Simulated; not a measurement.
# Simulated STM of Pb(322), part 3 of 3

Wanted: filled- and empty-state images of Pb(322).

Plane-wave DFT, r2SCAN, built-in PAW (the session's first sound run).

So far, work function, upper face (eV): step 2 (relaxing the slab) 3.83.

**3. Images and spectra (continued)**

Level of this step: plane-wave DFT, r2SCAN, built-in PAW; Tersoff-Hamann images.

Band density in the cb plane at fractional x = 0.500, with atoms of Pb within 0.2 Å of it.

Ten steps, logarithmic in the rise over the least value, from '0' (0.000 Å⁻³) to '9' (0.064 Å⁻³), each cell a mean:
```
00123567879987887766666777677775432100000000
00123467877767876666677886787887532100000000
00012356777777665566778887987787542110000000
00011245566776655556678888777876542110000000
00001234566777665566778887776665443210000000
00001234566777666666777776555565543211000000
00001124556777666777777775555666654321000000
00001123456677666778877765556677654321100000
00001123456777777777777655667777765432100000
00001234567777788877665555677888876543110000
00112345567768888987666666788778998653210000
01234556777877778876666677887799898753210000
12356778888877777765556677888898788653210000
23567877889887666555566777889888887542100000
24678889978887766655678777788887765421000000
24678988868887766666788788677765543210000000
23567898888776666566788888677654321100000000
13456778877665556666788877777543211000000000
12345667776655667787766777766543210000000000
11234567766556677777766666666543210000000000
01234566665556777777766667776543211000000000
01224456666566777766666677776654211000000000
01123456777788887766555667776654321000000000
00123467877778887765555667777654321000000000
```
Columns run along c (16.0 Å, from fractional 0.23 to 0.86 of the cell), rows up along b (14.4 Å). Atoms in or near the plane, at fractional coordinates: Pb at (0.33, 0.38), Pb at (0.38, 0.97), Pb at (0.43, 0.56), Pb at (0.47, 0.14), Pb at (0.52, 0.73), Pb at (0.57, 0.32), Pb at (0.61, 0.90), Pb at (0.66, 0.49).

By hand: a state at energy E under a flat barrier decays with κ = 0.512 √(barrier in eV) Å⁻¹. For the window at +0.05 V the mean barrier is 3.82 − (+0.03) = 3.79 eV, so κ = 1.00 Å⁻¹ for states at the zone centre; the fit gives 1.09 Å⁻¹. It is larger, as for states with momentum along the surface, which decay faster.

Over the biases and setpoints the corrugation runs from 1.4 to 1.9 Å.

**4. Varying the input**

A run with a changed input: it repeats the earlier run that gave the images with kpoints.mp_grid.grid from [18, 4, 1] to [4, 1, 1]; its output block differs too.

input.yaml reads:

```yaml
crystal:
  lattice:
    - [3.50017857, 0.0, 0.0]
    - [0.0, 14.43160594, 0.0]
    - [0.0, 0.0, 25.4038594075]
  atoms:
    - { symbol: Pb, position: [0.5, 0.38235294, 0.3345948292] }
    - { symbol: Pb, position: [0.0, 0.17647059, 0.3582241393] }
    - { symbol: Pb, position: [0.5, 0.97058824, 0.3818534494] }
    - { symbol: Pb, position: [0.0, 0.76470588, 0.4054827596] }
    - { symbol: Pb, position: [0.5, 0.55882353, 0.4291120697] }
    - { symbol: Pb, position: [0.0, 0.3514183234, 0.4472514003] }
    - { symbol: Pb, position: [0.5, 0.1438638712, 0.4731490831] }
    - { symbol: Pb, position: [0.0, 0.9359654613, 0.4956980394] }
    - { symbol: Pb, position: [0.5, 0.7295028648, 0.5221390372] }
    - { symbol: Pb, position: [0.0, 0.5219372821, 0.5473374983] }
    - { symbol: Pb, position: [0.5, 0.3213789298, 0.5723166253] }
    - { symbol: Pb, position: [0.0, 0.1090561633, 0.5875269149] }
    - { symbol: Pb, position: [0.5, 0.9017266011, 0.6081544582] }
    - { symbol: Pb, position: [0.0, 0.6862769189, 0.6410367441] }
    - { symbol: Pb, position: [0.5, 0.4946731633, 0.6607892119] }
kpoints:
  mp_grid: { grid: [4, 1, 1] }
hamiltonian:
  xc: r2scan
scf:
  occupations: { method: fermi_dirac, width: 0.05 }
  convergence: { dr2_threshold: 1.0e-09 }
  n_extra_bands: 30
efield:
  axis: 3
  dipole_correction: true
  ramp_position: 0.97
  ramp_width: 0.06
output:
  band_densities: [{ e_range: [-0.4, 0] }, { e_range: [0, 0.4] }]
  write_potential: true
  write_density: true
  volumetric_format: npy
```

Command:

```
dft run input.yaml --threads 4 --pin off --max-ram 12288MiB --backend cpu --events-out ev --progress --plain --runs-dir out
```

Numbers of over 12 decimals in the logs are rounded to 6 here.

What it wrote:

```text
[...]
Crystal: 15 atoms, lattice volume = 1283.230 Å³
Basis set: ecut = 500 eV, 32621 PW (Γ), exchange–correlation on 108×432×768 points (64 copies of the dense FFT grid, shifted against one another)
Bands: 135, of which v1, the nominal top of the filled ones, is band 105 counted from 1 (104 counted from 0)
Symmetry: 2 space group operations
[...]
k-points: 3 of 4
[...]
SCF iter   1: F=—  HF=-178810.731690 eV  |F-HF|=—  |Δ(HF+E_count)|=         —  Δρ=4.51e-3  dr2=3.78e-1  dr2_τ=1.51e-2  ethr=1.77e-3  p=-0.002 e·Å  D=-3.31e-4 V/Å  ΔV_dip=0.01 eV  dr2_dipole=2.81e-3  V_vac-E_F(+/−)=3.77/3.76 eV  ⟨swp⟩=6.3  Hψ=1619  notcnv=0  defer=29
[...]
SCF iter  12: F=-178810.727831 eV  HF=-178810.727831 eV  |F-HF|=2.04e-10  |Δ(HF+E_count)|=   1.05e-9  Δρ=7.28e-8  dr2=1.61e-10  dr2_τ=3.88e-12  ethr=1.00e-12  p=-0.002 e·Å  D=-2.62e-4 V/Å  ΔV_dip=0.01 eV  dr2_dipole=2.16e-12  V_vac-E_F(+/−)=3.97/3.96 eV  ⟨swp⟩=2.3  Hψ=1022  notcnv=0
SCF 1 converged in 12 iterations: F = -178810.727831 eV  dr2 = 1.61e-10
[...]
SCF converged after 12 iterations
[...]
Free energy (F): -178810.727831 eV
[...]
Internal energy: -178810.647116 eV  (E = F + TS)
E sigma→0 (E₀):  -178810.687474 eV
Entropy (-TS):   -0.080715 eV (-5.381 meV/atom)
Fermi energy:    1.314848 eV
Dipole field:    D = -0.000263 V/Å  (p = -0.001864 e·Å, saw-weighted, corrected)
Work function:   Φ+ = 3.9663 eV   Φ− = 3.9596 eV
[...]
--- Band table (eV) ---
  k-point 0: bands = [... 101 lower, 1.1999, 1.6597, 1.9973, 2.7907, 2.8427, 3.1279, 3.2245, 3.7642, ... 26 higher]
  k-point 1: bands = [... 101 lower, 0.6591, 0.7662, 1.0760, 1.1472, 1.2186, 1.4688, 1.9018, 2.1908, ... 26 higher]
  k-point 2: bands = [... 101 lower, -0.9928, -0.4838, -0.4555, -0.1450, 1.2147, 1.3527, 1.4054, 1.7177, ... 26 higher]
--- Band densities, each state counted as filled ---
  window                                       electrons  max residual (eV)  cut levels
  e_range: [-0.4, 0]                            4.000000             1.3e-6           0
  e_range: [0, 0.4]                             2.500000             4.4e-6           0
```

Run time: 53 s. Hardware: 4 threads of Intel Xeon Platinum 8488C (Sapphire Rapids), shared host; peak memory 4.2 GiB; 3.3 min of CPU time.

```csv
quantity,this run,earlier run,difference
"work function, upper face (eV)",3.966,3.818,0.15
dipole along the normal (e·Å),-0.001864,-0.001005,-8.6e-4
decay constant at -0.4 V (Å⁻¹),1.131,1.110,0.021
"corrugation at -0.4 V, setpoint from 3.5 Å (Å)",1.484,1.458,0.026
decay constant at +0.4 V (Å⁻¹),1.060,1.076,-0.016
"corrugation at +0.4 V, setpoint from 3.5 Å (Å)",2.076,1.666,0.41
```

What moves beyond 0.01 in its unit (for the dipole 0.5 % and 5e-5 e·Å, for corrugations under 0.1 Å a tenth of their size): corrugation at +0.4 V, setpoint from 3.5 Å (+0.41 Å), dipole along the normal (-0.000859 e·Å), work function, upper face (+0.149 eV), corrugation at -0.4 V, setpoint from 3.5 Å (+0.0262 Å) and decay constant at -0.4 V (+0.0213 Å⁻¹), among others.

The change shows in the results, which are not taken further.

**5. A changed input**

This step: plane-wave DFT, r2SCAN, built-in PAW; Tersoff-Hamann images, but for the change named below.

Another changed input: it repeats the earlier run that gave the images with magnetization to spin_polarized: true and basis.ecutwfc to 500 eV; its output block differs too.

input.yaml, the sections that differ from step 4:

```yaml
crystal:
  lattice:
    - [3.50017857, 0.0, 0.0]
    - [0.0, 14.43160594, 0.0]
    - [0.0, 0.0, 25.4038594075]
  atoms:
    - { symbol: Pb, position: [0.5, 0.38235294, 0.3345948292], spin: 0.2 }
    - { symbol: Pb, position: [0.0, 0.17647059, 0.3582241393], spin: 0.2 }
    - { symbol: Pb, position: [0.5, 0.97058824, 0.3818534494], spin: 0.2 }
    - { symbol: Pb, position: [0.0, 0.76470588, 0.4054827596], spin: 0.2 }
    - { symbol: Pb, position: [0.5, 0.55882353, 0.4291120697], spin: 0.2 }
    - { symbol: Pb, position: [0.0, 0.3514183234, 0.4472514003], spin: 0.2 }
    - { symbol: Pb, position: [0.5, 0.1438638712, 0.4731490831], spin: 0.2 }
    - { symbol: Pb, position: [0.0, 0.9359654613, 0.4956980394], spin: 0.2 }
    - { symbol: Pb, position: [0.5, 0.7295028648, 0.5221390372], spin: 0.2 }
    - { symbol: Pb, position: [0.0, 0.5219372821, 0.5473374983], spin: 0.2 }
    - { symbol: Pb, position: [0.5, 0.3213789298, 0.5723166253], spin: 0.2 }
    - { symbol: Pb, position: [0.0, 0.1090561633, 0.5875269149], spin: 0.2 }
    - { symbol: Pb, position: [0.5, 0.9017266011, 0.6081544582], spin: 0.2 }
    - { symbol: Pb, position: [0.0, 0.6862769189, 0.6410367441], spin: 0.2 }
    - { symbol: Pb, position: [0.5, 0.4946731633, 0.6607892119], spin: 0.2 }
kpoints:
  mp_grid: { grid: [18, 4, 1] }
magnetization:
  spin_polarized: true
basis:
  ecutwfc: "500 eV"
# hamiltonian, scf, efield, output: as in step 4
```

What it wrote:

```text
[...]
Crystal: 15 atoms, lattice volume = 1283.230 Å³
Basis set: ecut = 500 eV, 32621 PW (Γ), exchange–correlation on 108×432×768 points (64 copies of the dense FFT grid, shifted against one another)
Bands: 135, of which v1, the nominal top of the filled ones, is band 105 counted from 1 (104 counted from 0)
Symmetry: 2 space group operations
k-points: 30 of 72 (time reversal used)
[...]
Starting moments: Σ|m| = 3 μB on 15 of 15 sites
[...]
SCF iter   1: F=—  HF=-178810.623850 eV  |F-HF|=—  |Δ(HF+E_count)|=         —  Δρ=5.51e-3 (↑5.29e-3 ↓5.51e-3)  dr2=2.65e0  dr2_τ=1.09e-2  dr2_m=2.48e-1  M=0.324 μB ∫|m|=0.324 μB  β_m=0.30  ethr=1.23e-3  p=0.000 e·Å  D=1.84e-9 V/Å  ΔV_dip=-0.00 eV  dr2_dipole=2.75e-3  V_vac-E_F(+/−)=4.86/4.86 eV  ⟨swp⟩=3.7  Hψ=43430  notcnv=0  defer=2
[...]
spin=Collinear: LDOS preconditioning applied to the charge; magnetization (m = ρ↑ − ρ↓) channel mixes plain (no charge-response kernel on spin).
SCF iter   2: F=—  HF=-178810.425248 eV  |F-HF|=—  |Δ(HF+E_count)|=   1.99e-1  Δρ=3.99e-3 (↑3.75e-3 ↓3.99e-3)  dr2=1.09e0  dr2_τ=1.48e-3  dr2_m=1.24e-1  M=0.280 μB ∫|m|=0.281 μB  β_m=0.30  ethr=1.23e-3  p=0.000 e·Å  D=6.88e-5 V/Å  ΔV_dip=-0.00 eV  dr2_dipole=7.92e-4  V_vac-E_F(+/−)=4.62/4.62 eV  ⟨swp⟩=2.9  Hψ=10009  notcnv=0  κ⁻¹=1.0e0(r=1)
[...]
SCF iter   7: F=—  HF=-178810.537741 eV  |F-HF|=—  |Δ(HF+E_count)|=   2.36e-3  Δρ=5.85e-4 (↑5.85e-4 ↓5.85e-4)  dr2=2.47e-4  dr2_τ=1.12e-5  dr2_m=4.01e-3  M=0.107 μB ∫|m|=0.110 μB  β_m=0.38  ethr=2.64e-7  p=-0.000 e·Å  D=-6.84e-5 V/Å  ΔV_dip=0.00 eV  dr2_dipole=1.24e-7  V_vac-E_F(+/−)=3.83/3.82 eV  ⟨swp⟩=2.0  Hψ=9093  notcnv=0  defer=773
[...]
spin-set hold released at iteration 7 (site moments contracting): the magnetisation degrees of freedom join the quasi-Newton model from the next iteration; the mixer history was flushed
SCF iter   8: F=—  HF=-178810.539114 eV  |F-HF|=—  |Δ(HF+E_count)|=   1.37e-3  Δρ=3.72e-4 (↑3.69e-4 ↓3.72e-4)  dr2=1.70e-4  dr2_τ=4.70e-6  dr2_m=1.60e-3  M=0.085 μB ∫|m|=0.088 μB  β_m=0.64  ethr=1.18e-7  p=-0.001 e·Å  D=-8.30e-5 V/Å  ΔV_dip=0.00 eV  dr2_dipole=1.07e-7  V_vac-E_F(+/−)=3.83/3.82 eV  ⟨swp⟩=2.0  Hψ=8778  notcnv=0  defer=773  κ⁻¹=1.0e0(r=1)
[...]
SCF iter  18: F=-178810.540443 eV  HF=-178810.540443 eV  |F-HF|=3.78e-10  |Δ(HF+E_count)|=   1.98e-9  Δρ=5.29e-8 (↑4.46e-8 ↓5.29e-8)  dr2=7.82e-11  dr2_τ=3.89e-13  dr2_m=2.44e-11  M=-0.000 μB ∫|m|=0.000 μB  ethr=1.00e-12  p=-0.001 e·Å  D=-1.42e-4 V/Å  ΔV_dip=0.00 eV  dr2_dipole=1.95e-11  V_vac-E_F(+/−)=3.82/3.81 eV  ⟨swp⟩=4.3  Hψ=18918  notcnv=0
SCF 1 converged in 18 iterations: F = -178810.540443 eV  dr2 = 7.82e-11
[...]
WARN: the starting moments were not kept: the SCF closed with an absolute magnetisation of 1.0e-4 μB, where they sum to 3 μB in size (15 sites). That is at most 0.1 of that sum. Measured as dr2_m measures the in/out step, that magnetisation stands 9.7e-11 eV from none, at or under the dr2_threshold of 1.0e-9 eV: it is no larger than a step whose dr2_m would equal this threshold. The system may hold no moment; this SC [...]
WARN: The input density's exchange-correlation potential varies sharply where the density is thin. Do not read a vacuum level from v_tot or v_xc, or from such a field of the output density. On a cell that repeats whose density bears no net charge and no dipole along the vacuum's axis use v_es (v_loc + v_h of the components); under efield.dipole_correction with no amplitude use v_es + v_field, which holds any external [...]
this state was not tested for a lower state beside it, because the mixer in use, unlike msr1, does not test its closes by its own steps (another_mixer; see scf.mixing.algorithm and scf.lower_state_search)
SCF converged after 18 iterations
Magnetization: -0.0000 μB (105.0000 up, 105.0000 down)
Absolute magnetization: 0.0001 μB (∫|ρ↑−ρ↓|, with the PAW one-centre terms)
[...]
Per-site moments (μB) at R_I (Å): [(3.922078532605481e-6, 1.395973), (-5.801635264571505e-6, 1.398217), (-5.403642959882654e-7, 1.406873), (-6.852360587048289e-6, 1.390375), (2.1159381986641212e-7, 1.408080), (-1.3603145329636365e-6, 1.395973), (3.6991989498685956e-7, 1.406873), (3.9984809619797293e-8, 1.390375), (2.4828957818755195e-7, 1.365138), (-9.366589734877808e-7, 1.386075), (1.4778696081976451e-6, 1.387008), (-9.973831404894033e-6, 1.409874), (-1.038058966141757e-7, 1.365138), (-4.344064002778235e-6, 1.365659), (2.599608079245389e-6, 1.365659)]
Free energy (F): -178810.540443 eV
[...]
Internal energy: -178810.466221 eV  (E = F + TS)
E sigma→0 (E₀):  -178810.503332 eV
Entropy (-TS):   -0.074222 eV (-4.948 meV/atom)
Fermi energy:    1.406832 eV
Dipole field:    D = -0.000140 V/Å  (p = -0.000991 e·Å, saw-weighted, corrected)
Work function:   Φ+ = 3.8177 eV   Φ− = 3.8141 eV
[...]
--- Band table (eV; the first three rows and the last of 60) ---
  k-point 0 ↑: bands = [... 101 lower, 1.2972, 1.7188, 2.0719, 2.8722, 2.9286, 3.2165, 3.3077, 3.9021, ... 26 higher]
  k-point 1 ↑: bands = [... 101 lower, 1.4506, 1.6335, 1.9463, 2.3249, 2.4897, 3.1875, 3.4422, 3.4954, ... 26 higher]
  k-point 2 ↑: bands = [... 101 lower, 1.3991, 1.6073, 1.8492, 1.8919, 2.1581, 2.4455, 3.4826, 3.5523, ... 26 higher]
  k-point 29 ↓: bands = [... 101 lower, -0.3825, -0.2981, -0.2283, 0.1385, 0.5287, 0.8014, 1.9213, 1.9365, ... 26 higher]
--- Band densities, each state counted as filled ---
  window                                       electrons  max residual (eV)  cut levels
  e_range: [-0.4, 0]                 1.611111 + 1.611111             4.6e-6           0
  e_range: [0, 0.4]                  1.888889 + 1.888889             6.6e-5           0
```

It took 22 min on 4 threads; peak memory 11 GiB.

Numbers from this step:

| Item | Value |
| --- | --- |
| dipole along the normal | -9.91e-4 e·Å |
| corrugation at -0.4 V, setpoint from 3.5 Å, polarised tip | 1.458 Å |
| corrugation at +0.4 V, setpoint from 3.5 Å, polarised tip | 1.666 Å |

Tip height over the top atom over a1 and a2. Constant current at the density 1.797e-05 e/Å^3, sample bias -0.4 V.

Ten even steps from '0' (2.56 Å) to '9' (4.01 Å):
```
333333333333333333333333333
333333333444444444433333333
444444444444444444444444444
444444444444444444444444444
555555555555555555555555555
666666655555555555555666666
666666666666666666666666666
777777766666666666666777777
777777777777777777777777777
777777788888888888888777777
888888888888888888888888888
888899999999999999999999888
999999999999999999999999999
999999999999999999999999999
888888999999999999999988888
777777888888888888888877777
666666666666666666666666666
444444444444444444444444444
111111122222222222222111111
000000000000000000000000000
000000000000000000000000000
000000000000000000000000000
000000000000000000000000000
111111111111111111111111111
111111111111111111111111111
222222222222222222222222222
333333333333333333333333333
```
Columns: a1 from 0 to 0.963; rows upwards: a2 from 0 to 0.963.

Tip height over the top atom over a1 and a2. Constant current at the density 2.720e-05 e/Å^3, sample bias +0.4 V.

Values in Å, 12 rows by 16 columns, each cell a mean:
```
2.90 2.90 2.91 2.91 2.92 2.93 2.94 2.94 2.94 2.94 2.93 2.93 2.92 2.91 2.91 2.90
3.17 3.16 3.16 3.16 3.16 3.16 3.16 3.16 3.16 3.16 3.16 3.16 3.16 3.16 3.16 3.16
3.50 3.50 3.49 3.49 3.48 3.47 3.46 3.46 3.46 3.46 3.46 3.47 3.48 3.49 3.50 3.50
3.64 3.63 3.63 3.62 3.60 3.59 3.58 3.57 3.57 3.58 3.58 3.60 3.61 3.62 3.63 3.64
3.64 3.64 3.64 3.63 3.63 3.62 3.61 3.61 3.61 3.61 3.62 3.62 3.63 3.63 3.64 3.64
3.89 3.89 3.89 3.90 3.90 3.91 3.91 3.92 3.92 3.92 3.91 3.91 3.90 3.89 3.89 3.89
3.95 3.95 3.96 3.97 3.97 3.98 3.99 3.99 3.99 3.99 3.99 3.98 3.97 3.96 3.96 3.95
3.58 3.58 3.59 3.60 3.61 3.62 3.62 3.63 3.63 3.63 3.62 3.61 3.60 3.60 3.59 3.58
2.70 2.70 2.71 2.71 2.72 2.72 2.73 2.73 2.73 2.73 2.73 2.72 2.72 2.71 2.71 2.70
2.47 2.46 2.46 2.46 2.45 2.44 2.44 2.44 2.43 2.44 2.44 2.45 2.45 2.46 2.46 2.47
2.65 2.65 2.65 2.65 2.64 2.64 2.64 2.64 2.64 2.64 2.64 2.64 2.64 2.65 2.65 2.65
2.77 2.77 2.78 2.78 2.78 2.79 2.79 2.79 2.79 2.79 2.79 2.79 2.78 2.78 2.77 2.77
```
Columns: a1 from 0 to 0.963; rows upwards: a2 from 0 to 0.963.

```csv
quantity,this run,earlier run,difference
"work function, upper face (eV)",3.818,3.818,-2.7e-5
dipole along the normal (e·Å),-9.91e-4,-0.001005,1.4e-5
decay constant at -0.4 V (Å⁻¹),1.110,1.110,3.1e-7
"corrugation at -0.4 V, setpoint from 3.5 Å (Å)",1.458,1.458,1.6e-6
decay constant at +0.4 V (Å⁻¹),1.076,1.076,-1.5e-7
"corrugation at +0.4 V, setpoint from 3.5 Å (Å)",1.666,1.666,-1.6e-6
```

Nothing in the table moves by 0.01 in its unit (for the dipole 0.5 % and 5e-5 e·Å). The run took 18 SCF cycles against 15.

**6. Results**

- work function: 3.82 eV
- filled states, sample bias -0.05 V, setpoint the mean density at 3.5 Å: corrugation 1.7 Å, highest over Pb
- filled states, sample bias -0.4 V, setpoint the mean density at 3.5 Å: corrugation 1.5 Å, highest over Pb
- filled states, sample bias -1.2 V, setpoint the mean density at 3.5 Å: corrugation 1.8 Å, highest over Pb
- empty states, sample bias +0.05 V, setpoint the mean density at 3.5 Å: corrugation 1.4 Å, highest 1.8 Å off the nearest upper atom (Pb)
- empty states, sample bias +0.4 V, setpoint the mean density at 3.5 Å: corrugation 1.7 Å, highest over Pb
- empty states, sample bias +1.2 V, setpoint the mean density at 3.5 Å: corrugation 1.9 Å, highest over Pb

**Reading.** The bright spots lie over Pb in the filled states and over a site between the upper atoms or, by bias and height, over Pb in the empty states, with corrugations from 1.4 to 1.9 Å. Between 3 and 5 Å the density falls as exp(−2κz) with κ from 1.00 to 1.14 Å⁻¹, so the current drops by a factor of 7.3 to 9.8 per ångström. On this stepped face the corrugation is mostly the profile of the step. Windows of 0.1 eV or less hold few states of the mesh, so their images are sensitive to sampling. The Tersoff-Hamann model takes an s-wave tip and leaves out forces between tip and sample. The in-plane cell was held at the value typed in, not relaxed. Spin-orbit coupling is left out, which matters for the bands of elements this heavy.

[Logs are printed without paths, hosts, clocks, repeated set-up lines and the standing remarks that a program may print on its own settings, such as how far it seeks lower states.]

[Hosts, paths, dates, database ids (printed as entryN), source tags and the programs' standing remarks are cut or masked in the printed files.]
